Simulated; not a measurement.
# Metal on semiconductor: SiC/Zr, part 5 of 5

Wanted: barrier heights, local density of states and T(E) for SiC/Zr. The semiconductor is SiC zinc blende(111), undoped, with its far face capped by hydrogen, and the metal is Zr hcp(0001), in direct contact. After relaxation the nearest pair at the metal is Zr–Si at 3.08 Å, at a slant. The common net has a side of 3.097 Å, which strains the semiconductor by +0.0 % and the metal by -4.1 %, against typed lattice constants near PBE's. The first steps treat the bulk crystals alone.

PBE DFT, plane waves, PAW files (the session's first sound run).

So far. Step 6 (The contact's transmission, atomic planes in the …): The semiconductor's channels close between -1.00 and +0.45 eV. In the worse lead the potential repeats within 17 meV, which the program lets pass. At one or more of this run's solves the program warned of density in the dipole ramp over its bound, where dipole, forces and levels can be off. Step 7 (The first cell with another functional): The semiconductor's channels close between -0.95 and +0.35 eV.

## 8. The same cell, other settings

This step: PBE DFT, plane waves, PAW files; ballistic transmission by layer matching between semi-infinite leads; changed: output.transmission.kmesh = [27, 27], output.transmission.temperature = 600.0.

This run repeats an earlier one, its twin (the mis run, 6 atomic planes between the electrodes), with two settings changed (output.transmission.kmesh, output.transmission.temperature; files written aside). It is meant to test whether the mesh across the current is converged and how the leads' temperature enters. Where the input is shown as a difference, that is against the step before, not the twin.

input.yaml

```yaml
crystal:
  lattice:
    - [3.097, 0.0, 0.0]
    - [-1.5485, 2.6820806755, 0.0]
    - [0.0, 0.0, 70.6529300386]
  atoms:
    - { symbol: C, position: [0.66666667, 0.33333333, 0.1146449269] }
    - { symbol: Si, position: [0.0, 0.0, 0.1235916094] }
    - { symbol: C, position: [0.0, 0.0, 0.1504349844] }
    - { symbol: Si, position: [0.33333333, 0.66666667, 0.159381667] }
    - { symbol: C, position: [0.33333333, 0.66666667, 0.186225042] }
    - { symbol: Si, position: [0.66666667, 0.33333333, 0.1951717245] }
    - { symbol: C, position: [0.66666667, 0.33333333, 0.2220150995] }
    - { symbol: Si, position: [0.0, 0.0, 0.2309617821] }
    - { symbol: C, position: [0.0, 0.0, 0.2578051571] }
    - { symbol: Si, position: [0.33333333, 0.66666667, 0.2667518396] }
    - { symbol: C, position: [0.33333333, 0.66666667, 0.2935952146] }
    - { symbol: Si, position: [0.66666667, 0.33333333, 0.3025418971] }
    - { symbol: C, position: [0.66666667, 0.33333333, 0.3293802574] }
    - { symbol: Si, position: [0.0, 0.0, 0.3383243323] }
    - { symbol: C, position: [0.0, 0.0, 0.3651930662] }
    - { symbol: Si, position: [0.33333333, 0.66666667, 0.3741317759] }
    - { symbol: C, position: [0.33333333, 0.66666667, 0.4009916205] }
    - { symbol: Si, position: [0.66666667, 0.33333333, 0.4099176879] }
    - { symbol: C, position: [0.66666667, 0.33333333, 0.4367738557] }
    - { symbol: Si, position: [0.0, 0.0, 0.4463850184] }
    - { symbol: Zr, position: [0.33333333, 0.66666667, 0.4819218735] }
    - { symbol: Zr, position: [0.66666667, 0.33333333, 0.5188416293] }
    - { symbol: Zr, position: [0.33333333, 0.66666667, 0.5571299826] }
    - { symbol: Zr, position: [0.66666667, 0.33333333, 0.5953293331] }
    - { symbol: Zr, position: [0.33333333, 0.66666667, 0.6335286836] }
    - { symbol: Zr, position: [0.66666667, 0.33333333, 0.6717280342] }
    - { symbol: Zr, position: [0.33333333, 0.66666667, 0.7099273847] }
    - { symbol: Zr, position: [0.66666667, 0.33333333, 0.7481267352] }
    - { symbol: Zr, position: [0.33333333, 0.66666667, 0.7863260857] }
    - { symbol: Zr, position: [0.66666667, 0.33333333, 0.8245254362] }
    - { symbol: Zr, position: [0.33333333, 0.66666667, 0.8627247867] }
    - { symbol: Zr, position: [0.66666667, 0.33333333, 0.9009241372] }
    - { symbol: H, position: [0.66666667, 0.33333333, 0.0990758628] }
kpoints:
  mp_grid: { grid: [12, 12, 1] }
scf:
  occupations: { method: fermi_dirac, width: 0.1 }
  max_iter: 150
hamiltonian:
  xc: pbe
efield:
  axis: 3
  dipole_correction: true
output:
  transmission:
    kmesh: [27, 27]
    e_range: [-2.5, 2.5]
    de: 0.05
    leads: [[5, 7], [26, 28]]
    temperature: 600.0
  dos: { projected: true, e_range: [-6, 5], de: 0.05 }
  write_potential: true
  write_density: true
  volumetric_format: npy
```

Command:

```bash
dft run input.yaml --threads 8 --pin off --max-ram 16384MiB --backend cpu --events-out ev --progress --plain --runs-dir out
```

Numbers of over 12 decimals in the logs are rounded to 6 here.

The log of the run:

```text
[...]
Crystal: 33 atoms, lattice volume = 586.872 Å³
Basis set: ecut = 420 eV, 11421 PW (Γ)
Bands: 146, of which v1, the nominal top of the filled ones, is band 113 counted from 1 (112 counted from 0)
Symmetry: 6 space group operations
[...]
k-points: 19 of 144 (time reversal used)
[...]
SCF iter   1: F=—  HF=-59092.126497 eV  |F-HF|=—  |Δ(HF+E_count)|=         —  Δρ=6.03e-3  dr2=3.90e1  ethr=1.77e-3  p=-0.062 e·Å  D=-1.91e-2 V/Å  ΔV_dip=1.35 eV  dr2_dipole=1.21e1  V_vac-E_F(+/−)=4.28/3.03 eV  ⟨swp⟩=10.3  Hψ=14923  notcnv=0  defer=15
[...]
SCF iter  19: F=-59091.969237 eV  HF=-59091.969237 eV  |F-HF|=4.20e-8  |Δ(HF+E_count)|=   4.53e-9  Δρ=1.53e-6  dr2=7.42e-8  ethr=4.44e-11  p=-0.043 e·Å  D=-1.34e-2 V/Å  ΔV_dip=0.95 eV  dr2_dipole=4.83e-9  V_vac-E_F(+/−)=4.11/3.27 eV  ⟨swp⟩=16.7  Hψ=8781  notcnv=0
[...]
SCF 1 converged in 19 iterations: F = -59091.969237 eV  dr2 = 7.42e-8
[...]
transmission: 451 of 4500 steps passed
transmission: 900 of 4500 steps passed
[...]
transmission: 4500 of 4500 steps passed
[...]
Second SCF, for the conductance: iteration 1, dr2 8.833e-2 eV
Second SCF, for the conductance: iteration 2, dr2 4.809e-4 eV
Second SCF, for the conductance: iteration 3, dr2 8.146e-5 eV
Second SCF, for the conductance: iteration 4, dr2 3.230e-4 eV
Second SCF, for the conductance: iteration 5, dr2 1.037e-5 eV
Second SCF, for the conductance: iteration 6, dr2 3.386e-6 eV
Second SCF, for the conductance: iteration 7, dr2 4.444e-7 eV
Second SCF, for the conductance: iteration 8, dr2 1.112e-7 eV
Second SCF, for the conductance: iteration 9, dr2 4.180e-8 eV
transmission: 451 of 4500 steps passed
transmission: 900 of 4500 steps passed
[...]
transmission: 4500 of 4500 steps passed
SCF converged after 19 iterations
Free energy (F): -59091.969237 eV
[...]
Internal energy: -59091.470050 eV  (E = F + TS)
E sigma→0 (E₀):  -59091.719643 eV
Entropy (-TS):   -0.499188 eV (-15.127 meV/atom)
Fermi energy:    9.700000 eV
Dipole field:    D = -0.013443 V/Å  (p = -0.043600 e·Å, saw-weighted, corrected)
Work function:   Φ+ = 4.1105 eV (in doubt: plateau slope 7.0e-1 eV/Å)   Φ− = 3.2709 eV
[...]
--- Band table (eV; the first three rows and the last of 19) ---
  k-point 0: bands = [... 109 lower, 9.9949, 10.0457, 10.2277, 10.3590, 10.7311, 10.7311, 10.7434, 10.7434, ... 29 higher]
  k-point 1: bands = [... 109 lower, 9.9359, 9.9699, 9.9938, 10.0714, 10.4777, 10.5033, 10.5290, 10.5757, ... 29 higher]
  k-point 2: bands = [... 109 lower, 9.6585, 9.7014, 9.7615, 9.8098, 9.9593, 10.0241, 10.1480, 10.2064, ... 29 higher]
  k-point 18: bands = [... 109 lower, 8.8484, 8.8990, 9.1187, 9.8028, 9.8090, 9.8175, 9.8191, 9.8304, ... 29 higher]
--- Transmission ---
  basis      : 73 plane waves across, 60 finite elements along
  points     : 75, standing for a mesh of 27 x 27
  filling    : by a second SCF (9 iterations) under fermi_dirac of width 0.051704 eV on a mesh of 27 x 27 x 2, whose Fermi level is 9.719140 eV; it warned of vacuum_density_over_bound
[...]
filled         : 226.0 meV over the level at which it is neutral
    channels       : 0.000000e0 a spin
    conductance    : 3.7856e9 S/m² at 600 K; may be off by some 0.0 % by where its bands' edges are placed, 97.9 % from the distance to neutral
    slowest decay  : 0.1661 /Å at (0.4815, 0.0000)
[...]
filled         : 7.1 meV over the level at which it is neutral
    channels       : 8.010974e-1 a spin
[...]
slowest decay  : 0.0028 /Å at (0.1111, 0.1111)
  junction   : crystal 0 to crystal 1, 19.48 to 48.11 Å
    transmission   : 0.000000e0 a spin
    conductance    : 2.8041e9 S/m² at 600 K (2.8093e9 on every other energy)
    error estimate : 0.2 % from the energy spacing and 0.0 % from band edges of the leads and from resonances (wavevectors taken as independent; lower de), 56.0 % from the steps of its leads' Hamiltonians or their offsets (lay more layers), 98.7 % from the distance to neutral
    resistance     : 2.2454e2 Ω µm² beyond half of each lead's own
```

Elapsed: 32 min, on 8 threads of Intel Xeon at 2.10GHz (Emerald Rapids), shared host; peak memory 9.2 GiB; 2.1 h of CPU time.

Numbers from this step:

| Property | Result |
| --- | --- |
| free energy | -59091.9692 eV |
| Fermi energy | 9.700 eV |
| channels of the upper lead | 0.8011 |
| potential step in the lower lead | 2.9 meV |
| ballistic conductance of the lower lead | 3.79e9 S/m² |
| potential step in the upper lead | 25.2 meV |
| ballistic conductance of the upper lead | 8.24e14 S/m² |
| junction conductance | 2.80e9 S/m² |
| error estimates by source, in the log's order | 0.2, 0, 56, 98.7 % |
| resistance-area product beyond the leads | 224.5 Ω um² |

One spin. The transmission, zone mean by energy, zero at the Fermi level of the second SCF:

energy (eV), transmission, zone mean and a bar:
```
   -2.400      0.464 ##############################
   -2.200      0.424 ###########################
   -2.000      0.281 ##################
   -1.800      0.136 #########
   -1.600      0.037 ##
   -1.400      0.005 
   -1.200      0.000 
   -1.000      0.000 
   -0.800      0.000 
   -0.600      0.000 
   -0.400      0.000 
   -0.200      0.000 
    0.000      0.000 
    0.200      0.000 
    0.400      0.000 
    0.600      0.038 ##
    0.800      0.022 #
    1.000      0.068 ####
    1.200      0.132 #########
    1.400      0.151 ##########
    1.600      0.132 #########
    1.800      0.127 ########
    2.000      0.119 ########
    2.200      0.094 ######
    2.400      0.089 ######
```

One spin. Open channels, zone mean against energy, zero at the Fermi level of the second SCF:

| energy (eV) | lower lead | upper lead |
| --- | --- | --- |
| -2.50 | 1.52 | 0.798 |
| -2.35 | 1.42 | 0.815 |
| -2.25 | 1.37 | 0.765 |
| -2.10 | 1.19 | 0.823 |
| -1.95 | 0.959 | 0.801 |
| -1.80 | 0.761 | 0.686 |
| -1.70 | 0.646 | 0.604 |
| -1.55 | 0.514 | 0.587 |
| -1.40 | 0.416 | 0.719 |
| -1.30 | 0.300 | 0.823 |
| -1.15 | 0.185 | 0.914 |
| -1.00 | 0.0288 | 1.05 |
| -0.90 | 0 | 1.12 |
| -0.75 | 0 | 1.28 |
| -0.60 | 0 | 1.37 |
| -0.45 | 0 | 0.922 |
| -0.35 | 0 | 0.798 |
| -0.20 | 0 | 0.653 |
| -0.05 | 0 | 0.793 |
| 0.00 | 0 | 0.801 |
| 0.05 | 0 | 1.07 |
| 0.20 | 0 | 1.25 |
| 0.35 | 0 | 1.17 |
| 0.45 | 0.00823 | 1.20 |
| 0.60 | 0.0412 | 1.15 |
| 0.75 | 0.0823 | 1.05 |
| 0.90 | 0.0988 | 1.07 |
| 1.00 | 0.115 | 0.996 |
| 1.15 | 0.165 | 0.892 |
| 1.30 | 0.181 | 0.941 |
| 1.40 | 0.230 | 0.949 |
| 1.55 | 0.272 | 1.01 |
| 1.70 | 0.313 | 1.11 |
| 1.80 | 0.346 | 1.11 |
| 1.95 | 0.420 | 1.21 |
| 2.10 | 0.453 | 1.21 |
| 2.25 | 0.510 | 1.09 |
| 2.35 | 0.560 | 1.11 |
| 2.50 | 0.601 | 1.17 |

Projected DOS an atom over height of the atomic layer and energy from the Fermi level. Layers: H C Si C Si C Si C Si C Si C Si C Si C Si C Si C Si Zr Zr Zr Zr Zr Zr Zr Zr Zr Zr Zr Zr; projections on atoms miss part of the total, and the computed bands can run out at the top of the range; a column is the mean of 3 neighbouring layers, the last of those left over.

Ten even steps from '_' (0.00 states/eV) to '@' (1.70 states/eV), each cell a mean:
```
______________======++
______________==++==++
______________******##
______________######**
______________######**
______________@@@@@@@@
______________@@@@@@@@
______________======##
____________..%%%%####
______________######%%
__..__..__....**####**
..::..::..::..++******
..--::--::--::########
::--::--::--::********
..--::--::--::======--
::--::--::--::..::::..
..--------==::........
..--::--::--::________
..::::::::::::________
..::..::..::::________
::....::..::::________
::....::..::..________
```
Columns: height of the atomic layer (Å) from 7.94 to 61.0 (not evenly spaced); rows upwards: energy from the Fermi level (eV) from -6 to 2.9.

At one or more of this run's solves the program warned of density in the dipole ramp over its bound, where dipole, forces and levels can be off.

## 9. What came out

```
valence edge of the semiconductor lead against the Fermi level, 6 planes     : -1.00 eV
conduction edge of the semiconductor lead against the Fermi level, 6 planes  : +0.45 eV
valence edge of the semiconductor lead against the Fermi level, 10 planes    : -1.00 eV
conduction edge of the semiconductor lead against the Fermi level, 10 planes : +0.45 eV
valence edge of the semiconductor lead against the Fermi level, PBEsol       : -0.95 eV
conduction edge of the semiconductor lead against the Fermi level, PBEsol    : +0.35 eV
```

In words: The metal's Fermi level lies in the gap of the semiconductor, 0.45 eV under the first conduction channel and 1.00 eV over the last valence one, as read in the lead, away from the contact; bands can bend on the way there. The edges are read from the typed mesh and energy grid, to 0.05 eV at best. Adding 4 atomic planes to the layer under the metal moves the conduction edge by +0.00 eV, about one grid step or less. PBEsol moves the edges to -0.95 and +0.35 eV, 1.30 eV apart on the grid against 1.45 eV. The semiconductor is undoped and only a few nanometres thick, with its far face capped by hydrogen. A semilocal functional narrows gaps, and the two barriers add up to the gap, so their sum is too small. No spin-orbit coupling, phonons, disorder or image charges enter; the interfaces are ordered, one cell wide and lattice-matched by strain. Semilocal gaps are too small, which can bring a band edge of the barrier nearer to the Fermi level than it is.

[Logs are printed without paths, hosts, clocks, repeated set-up lines and the standing remarks that a program may print on its own settings, such as how far it seeks lower states.]

[Hosts, paths, dates, database ids (printed as entryN), source tags and the programs' standing remarks are cut or masked in the printed files.]
